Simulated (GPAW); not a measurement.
Entries from a set of simulations; values are calculated unless marked as measured.

Ballistic transport through a Bi chain with a Sn atom on top of one atom, cheap and dear. The cell holds 10 atoms: 9 Bi and 1 Sn. Its edges and angles: a = 9.000 Å, b = 9.000 Å, c = 26.100 Å, α = 90.0°, β = 90.0°, γ = 90.0°. Regions: left lead, 4 atoms (4 Bi); channel, 2 atoms (1 Bi and 1 Sn); right lead, 4 atoms (4 Bi). Vacuum lies along a and b. The structure is stacked along c, and the current runs across the ab planes. The calculation used GPAW LCAO, PAW setups; Landauer transmission from Green's functions with principal layers (ASE), zero bias (and 1 further level or step) in GPAW 26.7.0, with DZP basis, PBE, grid spacing 0.2 Å, smearing width 0.1 eV, energies (-3, 3, 0.075) eV, broadening 0.0001 eV, 1×1×3 SCF mesh, 19 k-points along the leads, period 5.8 Å, temperature 77 K, bias (0.1, 0.2, 0.5, 1, 1.5, 2) V in one of its runs. The conductance is 2.64 G₀, the transmission at the Fermi level, mean of the spins is 2.64 and the thermopower is about 0 (under 1.5 μV/K). The open channels of the lead there are 3. It took 6 runs, 4.2 min in all on 1 thread of Arm Neoverse N1, shared host (the runs of this entry). In the dzp basis the junction conducts 2.64 G₀ at 77 K, with T = 2.64 a spin at the Fermi level; the sz basis reaches that conductance within 10 %. The scatterer reflects about 12 % of the incoming channels at the Fermi level. The geometry was built from estimated bond lengths and not relaxed, so the numbers describe this model structure. The run had no spin polarisation, so a magnetic state, which chains and small molecules with open shells often have, wasn't tested. Spin-orbit coupling is left out, which matters for the heavy atoms here. The currents use the zero-bias T(E) throughout, which holds only while the bias is small against the distance to the nearest feature.

```xyz
10
Lattice="9.0000 0.0000 0.0000 0.0000 9.0000 0.0000 0.0000 0.0000 26.1000" Properties=species:S:1:pos:R:3
Bi    4.5000    4.5000    1.4500
Bi    4.5000    4.5000    4.3500
Bi    4.5000    4.5000    7.2500
Bi    4.5000    4.5000   10.1500
Bi    4.5000    4.5000   13.0500
Sn    7.2196    4.5000   13.0500
Bi    4.5000    4.5000   15.9500
Bi    4.5000    4.5000   18.8500
Bi    4.5000    4.5000   21.7500
Bi    4.5000    4.5000   24.6500
```

[Logs are printed without paths, hosts, clocks, repeated set-up lines and the standing remarks that a program may print on its own settings, such as how far it seeks lower states.]

[Hosts, paths, dates, database ids (printed as entryN), source tags and the programs' standing remarks are cut or masked in the printed files.]
